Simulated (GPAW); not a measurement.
Planning a run of GPAW 26.7.0 on Cd4Se3S (ordered alloy, started on the zincblende lattice) (P-43m). The input:

The structure was built from a prototype and need not be the compound's stable phase.

```python
import json
import numpy as np
from gpaw.mpi import world
from gpaw.response.g0w0 import G0W0

gw = G0W0('full.gpw',
    filename='gw',
    kpts=[0],
    bands=(34, 38),
    ecut=24,
    nbands=61,
    integrate_gamma='WS',
    ppa=True)
gw.calculate()
res = {mode: {k: v for k, v in r.items() if k != 'sigma_eskwn'}
       for mode, r in gw.all_results.items()}

if world.rank == 0:
    with open('result.json', 'w') as f:
        json.dump(res, f, default=lambda x: x.tolist())
```

```sh
mpirun -n 4 gpaw python run.py
```

The stored states that it reads are on a 4×4×4 mesh. It takes space group P-43m (No. 215, cubic). The conventional cell has a = 6.123 Å, b = 6.123 Å, c = 6.123 Å, α = 90.00°, β = 90.00°, γ = 90.00°. Nearest to S lie 4 Cd at 2.58 Å. Cd has 1 S at 2.58 Å and 3 Se at 2.67 Å nearest. Nearest to Se lie 4 Cd at 2.67 Å. Farther neighbours and most contacts between anions are not listed.

Question: Estimate wall time and host memory on 4 MPI ranks of Arm Neoverse V2, shared host.

It took 39 s; on shared hardware allow 19 s to 78 s. Peak host memory was 2.5 GiB.

The screening grows as filled bands × empty bands × pairs of k points, times the square of the screening basis for the matrix.

[Paths, hosts, dates, memory and timing lines, banners, echoed tables and standing remarks are left out of the program output.]

[Logs are printed without paths, hosts, clocks, repeated set-up lines and the standing remarks that a program may print on its own settings, such as how far it seeks lower states.]

[Runs of the session that timed out or met a known fault of the program may be left out.]

[Hosts, paths, dates, database ids (printed as entryN), source tags and the programs' standing remarks are cut or masked in the printed files.]
